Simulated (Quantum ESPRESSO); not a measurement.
Records of electronic-structure calculations.

**LaTa (Pm-3m): from the cell to the phonon bands**

It takes space group Pm-3m (No. 221, cubic). Conventional cell: a = 3.585 Å, b = 3.585 Å, c = 3.585 Å, α = 90.00°, β = 90.00°, γ = 90.00°. Nearest to La lie 8 Ta at 3.10 Å. Nearest to Ta lie 8 La at 3.10 Å. Farther neighbours are not listed.

```xyz
2
Lattice="3.5845 0.0000 0.0000 0.0000 3.5845 0.0000 0.0000 0.0000 3.5845" Properties=species:S:1:pos:R:3 pbc="T T T"
La    0.0000    0.0000    0.0000
Ta    1.7923    1.7923    1.7923
```

```
method                                                             : DFT LDA, scalar-relativistic, plane waves, GBRV ultrasoft pseudopotentials
program                                                            : Quantum ESPRESSO 7.5
settings of one run                                                : cutoff 40 Ry, 8×8×8 k-mesh, Gaussian occupations, smearing width 0.02 Ry, response threshold 1.00e-18, 2×2×2 q-mesh
notes                                                              : The structure was built from a prototype and need not be the compound’s stable phase. The most unstable solved mode lies at q = (0, -0.5, -0.5), on the zone boundary, so the distortion that it points to doubles the cell. These are harmonic frequencies at zero temperature: anharmonic shifts and linewidths and thermal expansion are left out. Spin-orbit coupling is left out, which can matter for the heavy elements here. In a metal the frequencies hang on the k mesh and the smearing, most of all near Kohn anomalies. The q mesh stands for a supercell only 7.2 Å across, so branches between the solved wavevectors are rough.
space group after relaxation                                       : Pm-3m
volume per atom                                                    : 23.0 Å³
highest optical zone-centre mode (no LO-TO term)                   : 120.3 cm⁻¹
q mesh                                                             : 2×2×2
lowest mode on the q mesh (acoustic ones at the zone centre apart) : -90.1 cm⁻¹
imaginary modes on the q mesh                                      : yes
```

LaTa (Pm-3m) is unstable: a mode solved on the 2×2×2 mesh is imaginary, 90i cm⁻¹; its spectrum reaches 139 cm⁻¹. At the LDA level the optical modes of LaTa (Pm-3m) at the zone centre lie at 120 cm⁻¹.

Measured cost of this study's runs, whether or not they are used above (LDA, LaTa, 2 atoms, cutoff 40 Ry), on shared hosts:

| program | run | k-mesh | q-mesh | hardware | runs | wall time |
| --- | --- | --- | --- | --- | --- | --- |
| Quantum ESPRESSO's pw.x | SCF | 6×6×6 | – | 4 MPI ranks of Arm Neoverse V1 | 1 | 6.1 s |
| Quantum ESPRESSO's pw.x | cell relaxation | 8×8×8 | – | 4 MPI ranks of Arm Neoverse V1 | 1 | 72 s |
| Quantum ESPRESSO's pw.x | SCF | 8×8×8 | – | 4 MPI ranks of Arm Neoverse V1 | 1 | 13 s |
| Quantum ESPRESSO's ph.x | phonons by linear response | 8×8×8 | 2×2×2 | 4 MPI ranks of Arm Neoverse V1 | 1 | 11 min |
| Quantum ESPRESSO's q2r.x | real-space force constants | 8×8×8 | 2×2×2 | 1 thread of Arm Neoverse V1 | 1 | 0.46 s |
| Quantum ESPRESSO's matdyn.x | phonon dispersion | 8×8×8 | 2×2×2 | 1 thread of Arm Neoverse V1 | 3 | 0.46 s each |
| Quantum ESPRESSO's matdyn.x | phonon density of states | 8×8×8 | 2×2×2 | 1 thread of Arm Neoverse V1 | 1 | 4.6 s |
| Quantum ESPRESSO's dynmat.x | zone-centre modes, IR and Raman | 8×8×8 | – | 1 thread of Arm Neoverse V1 | 2 | 0.45 s each |
| Quantum ESPRESSO's dynmat.x | zone-centre modes, IR and Raman (altered settings) | 8×8×8 | – | 1 thread of Arm Neoverse V1 | 1 | 0.45 s |

Each time is that of one step. Some steps read the files of earlier runs, which need not all be listed here.

[Host names and launcher messages were left out of these logs when they were recorded.]

[Logs are printed without paths, hosts, clocks, repeated set-up lines and the standing remarks that a program may print on its own settings, such as how far it seeks lower states.]

[Hosts, paths, dates, database ids (printed as entryN), source tags and the programs' standing remarks are cut or masked in the printed files.]
